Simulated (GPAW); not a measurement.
# honeycomb PAs monolayer: work function by functional and basis, part 2 of 2

Wanted: work functions and dipole of honeycomb PAs monolayer, with the cost of each level. Where a layer proves gapped, the work function hangs on where the smearing puts the Fermi level, and the band edges take its place.

GPAW 26.7.0; GPAW, PAW setups; layer in a repeated cell with vacuum, relaxation of atoms and in-plane cell (the session's first sound run).

So far, upper work function (eV): step 3 (the slab's potential, PBE, GPAW) 5.15; step 4 (self-consistent run: xc = "revPBE") 5.05; step 5 (self-consistent run: xc = "vdW-DF2", GPAW, PAW setups, GPAW) 5.51; step 6 (OptPBE vdW: xc = "optPBE-vdW", GPAW, PAW setups, GPAW) 5.33; step 7 (self-consistent run: xc = "LDA") 5.38.

## Step 8: Self-consistent run: xc = "RPBE"

Level of this step: GPAW, PAW setups; slab in vacuum (GPAW).

The same geometry under RPBE, to see how far the functional moves the levels against the vacuum.

Contents of run.py:

```python
import json
import numpy as np
from ase import Atoms
from gpaw import GPAW, PW

slab = Atoms(
    ['As', 'P'],
    positions=[
        [1.72905, 0.99826, 8.00000],
        [-0.00000, 1.99653, 9.32325]],
    cell=[[3.4581, 0.0, 0.0], [-1.72905, 2.9948, 0.0], [0.0, 0.0, 17.3232]],
    pbc=[True, True, False])

slab.calc = GPAW(mode=PW(400), xc='RPBE', kpts={'size': (9, 9, 1), 'gamma': True},
                 occupations={'name': 'fermi-dirac', 'width': 0.05}, nbands='160%',
                 convergence={'density': 1e-05}, maxiter=200,
                 poissonsolver={'dipolelayer': 'xy'},
                 symmetry={'tolerance': 1e-3}, txt='slab.txt')
result = {}
energy = slab.get_potential_energy()
fermi = slab.calc.get_fermi_level()
v = slab.calc.get_electrostatic_potential().mean((0, 1)) - fermi
n = slab.calc.get_pseudo_density().mean((0, 1))
L = slab.cell[2, 2]
z = np.arange(len(v)) * L / len(v)
low, high = slab.positions[:, 2].min(), slab.positions[:, 2].max()
below, above = np.interp([low - 5.8, high + 5.8], z, v)
slopes = [np.interp(x, z, np.gradient(v, z)) for x in (low - 5.8, high + 5.8)]
eps = np.array([[slab.calc.get_eigenvalues(k, s) for k in range(len(slab.calc.get_ibz_k_points()))]
                for s in range(slab.calc.get_number_of_spins())]) - fermi
top, bottom = eps[eps < 0].max(), eps[eps > 0].min()
dipole = slab.get_dipole_moment()[2]
print(f'energy {energy:.4f} eV, Fermi level {fermi:.4f} eV, dipole {dipole:.5f} e A')
print(f'potential 5.8 A off the faces, from the Fermi level: lower {below:.4f} eV, upper {above:.4f} eV')
print(f'slope of the potential there: lower {slopes[0]:.5f}, upper {slopes[1]:.5f} eV/A')
print(f'nearest levels on the mesh: {top:.4f} and {bottom:.4f} eV')
print('magnetic moment', round(slab.get_magnetic_moment(), 3))
result.update(energy=energy, fermi=fermi, dipole=dipole, below=below, above=above, slopes=slopes, edges=[top, bottom],
              z=z.tolist(), v=v.tolist(), n=n.tolist(), positions=slab.positions.tolist(),
              forces=slab.get_forces(apply_constraint=False).tolist(), moments=slab.get_magnetic_moments().tolist())
json.dump(result, open('result.json', 'w'))
```

Started as:

```console
OMP_NUM_THREADS=1 OPENBLAS_NUM_THREADS=1 python run.py
```

Output:

```text
energy -9.3291 eV, Fermi level -2.2099 eV, dipole -0.02954 e A
potential 5.8 A off the faces, from the Fermi level: lower 4.5351 eV, upper 5.0511 eV
slope of the potential there: lower -0.00001, upper -0.00000 eV/A
nearest levels on the mesh: -0.9295 and 0.9664 eV
magnetic moment 0.0
```

The job ended after 6.2 s (1 thread of Intel Xeon at 2.60GHz (Ice Lake), shared host; peak memory 0.16 GiB).

This step gave:

```yaml
dipole_along_the_normal: -0.02954 e·Å
levels_nearest_the_fermi_level_on_the_mesh: -0.9295, 0.9664 eV from the Fermi level
upper_work_function: 5.051 eV
lower_work_function: 4.535 eV
upper_ionisation_energy: 5.981 eV
```

The electrostatic potential energy of an electron (without an applied field's), less the Fermi level, planar mean by z:

z (Å), electrostatic potential energy of an electron (without an applied field's), less the Fermi level, planar mean (eV) and a bar from the least value:
```
      0.0        4.8 ##############################
      0.5        4.5 #############################
      1.0        4.5 #############################
      1.5        4.5 #############################
      2.0        4.5 #############################
      2.5        4.5 #############################
      3.0        4.5 #############################
      3.5        4.5 #############################
      4.0        4.5 #############################
      4.5        4.5 #############################
      5.0        4.5 #############################
      5.5        4.5 #############################
      6.0        4.3 #############################
      6.5        3.8 ############################
      7.0        1.6 #########################
      7.5       -5.9 ##############
      8.0      -16.0 
      8.5       -9.2 ##########
      9.0      -10.7 ########
      9.5      -11.9 ######
     10.0       -1.0 #####################
     10.5        3.5 ############################
     11.0        4.7 #############################
     11.5        5.0 ##############################
     12.0        5.0 ##############################
     12.5        5.0 ##############################
     13.0        5.0 ##############################
     13.5        5.1 ##############################
     14.0        5.1 ##############################
     14.5        5.1 ##############################
     15.0        5.1 ##############################
     15.5        5.1 ##############################
     16.0        5.1 ##############################
     16.5        5.1 ##############################
     17.0        5.0 ##############################
```

The highest filled level lies 0.930 eV under the Fermi level, so the ionisation energy from the upper face is 5.051 + 0.930 = 5.981 eV, against 6.048 eV in the base run.

## Step 9: Real-space grid: mode = "fd"

A real-space grid is a second complete basis, so it checks the plane-wave result.

Edit run.py of step 8 so:

```diff
@@ -3,3 +3,3 @@
 from ase import Atoms
-from gpaw import GPAW, PW
+from gpaw import GPAW
 
@@ -13,3 +13,3 @@
 
-slab.calc = GPAW(mode=PW(400), xc='RPBE', kpts={'size': (9, 9, 1), 'gamma': True},
+slab.calc = GPAW(mode='fd', h=0.18, xc='PBE', kpts={'size': (9, 9, 1), 'gamma': True},
                  occupations={'name': 'fermi-dirac', 'width': 0.05}, nbands='160%',
```

Output:

```text
energy -9.8827 eV, Fermi level -4.9004 eV, dipole -0.02829 e A
potential 5.8 A off the faces, from the Fermi level: lower 4.6533 eV, upper 5.1476 eV
slope of the potential there: lower -0.00002, upper 0.00001 eV/A
nearest levels on the mesh: -0.9008 and 0.9355 eV
magnetic moment 0.0
```

The job ended after 18 s (1 thread; peak memory 0.22 GiB).

This step gave:

* dipole along the normal: -0.02829 e·Å
* levels nearest the Fermi level on the mesh: -0.9008, 0.9355 eV from the Fermi level
* upper work function: 5.148 eV
* lower work function: 4.653 eV
* upper ionisation energy: 6.048 eV

The highest filled level lies 0.901 eV under the Fermi level, so the ionisation energy from the upper face is 5.148 + 0.901 = 6.048 eV, against 6.048 eV in the base run.

## Step 10: Atomic orbitals: mode = "lcao"

Atom-centred orbitals end a few angstrom from the surface, which tests how much the density's tail matters.

Edit run.py of step 9 so:

```diff
@@ -13,4 +13,4 @@
 
-slab.calc = GPAW(mode='fd', h=0.18, xc='PBE', kpts={'size': (9, 9, 1), 'gamma': True},
-                 occupations={'name': 'fermi-dirac', 'width': 0.05}, nbands='160%',
+slab.calc = GPAW(mode='lcao', basis='dzp', h=0.18, xc='PBE', kpts={'size': (9, 9, 1), 'gamma': True},
+                 occupations={'name': 'fermi-dirac', 'width': 0.05}, nbands='120%',
                  convergence={'density': 1e-05}, maxiter=200,
```

Output:

```text
energy -9.5639 eV, Fermi level -4.6943 eV, dipole -0.03295 e A
potential 5.8 A off the faces, from the Fermi level: lower 4.4064 eV, upper 4.9822 eV
slope of the potential there: lower 0.00000, upper 0.00000 eV/A
nearest levels on the mesh: -1.0087 and 0.9972 eV
magnetic moment 0.0
```

It took 14 s on 1 thread; peak memory 0.2 GiB.

This step gave:

* dipole along the normal: -0.03295 e·Å
* levels nearest the Fermi level on the mesh: -1.009, 0.9972 eV from the Fermi level
* upper work function: 4.982 eV
* lower work function: 4.406 eV
* upper ionisation energy: 5.991 eV

The highest filled level lies 1.01 eV under the Fermi level, so the ionisation energy from the upper face is 4.982 + 1.01 = 5.991 eV, against 6.048 eV in the base run.

## Step 11: All levels side by side

Times are for 1 thread of Intel Xeon at 2.60GHz (Ice Lake), shared host. The series side by side:

```csv
no.,run,upper ionisation energy (eV),time,memory (GiB)
1,pw,6.048,6.2 s,0.16
2,revPBE,5.973,6.1 s,0.16
3,vdW DF2,6.389,13 s,0.27
4,optPBE vdW,6.257,13 s,0.27
5,LDA,6.232,5.3 s,0.15
6,RPBE,5.981,6.2 s,0.16
7,fd,6.048,18 s,0.22
8,lcao,5.991,14 s,0.2
```

## Step 12: Side by side

Results and costs are gathered.

This step: comparison of work functions, dipole and cost (GPAW 26.7.0).

Ladder, by row:

```csv
step,code,"work function, upper (eV)","work function, lower (eV)",dipole (e Å),wall time (s),peak memory (GiB),threads
pw,GPAW,5.147,4.652,-0.02833,6.21,0.16,1
revPBE,GPAW,5.048,4.538,-0.02923,6.14,0.16,1
vdW-DF2,GPAW,5.512,5.008,-0.02882,13.03,0.27,1
optPBE-vdW,GPAW,5.33,4.84,-0.02808,12.75,0.27,1
LDA,GPAW,5.383,4.941,-0.0253,5.32,0.15,1
RPBE,GPAW,5.051,4.535,-0.02954,6.24,0.16,1
fd,GPAW,5.148,4.653,-0.02829,17.55,0.22,1
lcao,GPAW,4.982,4.406,-0.03295,13.74,0.2,1
```

## Step 13: A changed run

One more run, with changed settings.

This step: GPAW, PAW setups; slab in vacuum (GPAW 26.7.0).

Edit run.py of step 10 so:

```diff
@@ -3,3 +3,3 @@
 from ase import Atoms
-from gpaw import GPAW
+from gpaw import GPAW, PW
 
@@ -13,5 +13,5 @@
 
-slab.calc = GPAW(mode='lcao', basis='dzp', h=0.18, xc='PBE', kpts={'size': (9, 9, 1), 'gamma': True},
-                 occupations={'name': 'fermi-dirac', 'width': 0.05}, nbands='120%',
-                 convergence={'density': 1e-05}, maxiter=200,
+slab.calc = GPAW(mode=PW(400), xc='PBE', kpts={'size': (1, 1, 1), 'gamma': True},
+                 occupations={'name': 'fermi-dirac', 'width': 0.05}, nbands='160%',
+                 convergence={'density': 1e-05}, maxiter=75,
                  poissonsolver={'dipolelayer': 'xy'},
```

Output:

```text
energy -0.0029 eV, Fermi level -3.0755 eV, dipole -0.02890 e A
potential 5.8 A off the faces, from the Fermi level: lower 5.8655 eV, upper 6.3704 eV
slope of the potential there: lower -0.00002, upper 0.00000 eV/A
nearest levels on the mesh: -1.4577 and 1.3762 eV
magnetic moment 0.0
```

Elapsed: 3.4 s, on 1 thread; peak memory 0.14 GiB.

The run finished. A setting was moved off its sound value on purpose, so it serves as a test and not as the result.

The fault put into the input: one k-point (kpts = [1, 1]).

Side by side:

```csv
quantity,this run,sound run,difference
dipole along the normal (e·Å),-0.028897,-0.028325,-5.7e-4
upper work function (eV),6.3704,5.1472,1.22
lower work function (eV),5.8655,4.6524,1.21
upper ionisation energy (eV),7.8280,6.0478,1.78
```

The two runs differ clearly in the upper ionisation energy: 7.83 eV against 6.05 eV.

## Step 14: What came out

- work function, upper and lower face (Fermi level placed in the gap by the smearing): 5.147 and 4.652 eV
- ionisation energy from the upper face (highest filled level on the mesh): 6.05 eV
- electron affinity from the upper face (lowest empty Kohn-Sham level on the mesh): 4.21 eV
- dipole along the normal: -0.0283 e Å

What this shows: With plane waves and PBE the ionisation energy from the upper face is 6.05 eV and the Kohn-Sham electron affinity 4.21 eV. The two faces differ by 0.49 eV, the step that the slab's dipole makes (e p/(ε0 A) gives 0.49 eV), so the dipole layer is needed. The levels nearest the Fermi level on the mesh lie 1.84 eV apart, so the slab is gapped there: the smearing puts the Fermi level inside the gap, and from either face the ionisation energy is the work function plus 0.90 eV. Both are Kohn-Sham levels on the mesh, and semilocal gaps are too small, so the affinity tends to come out too large and the ionisation energy too small. Work functions of a gapped slab move with the place of the Fermi level in the gap; over the runs without a planted fault the highest filled level on the mesh lies 5.97 (revPBE) to 6.39 eV (vdW-DF2) under the upper vacuum level. The relaxation of atoms and cell ran in a fully periodic cell without the dipole layer, so the atoms of this polar layer felt a small spurious field. The layer's cell and atoms come from the relaxation; spin-orbit coupling and temperature are left out.

[Logs are printed without paths, hosts, clocks, repeated set-up lines and the standing remarks that a program may print on its own settings, such as how far it seeks lower states.]

[Hosts, paths, dates, database ids (printed as entryN), source tags and the programs' standing remarks are cut or masked in the printed files.]
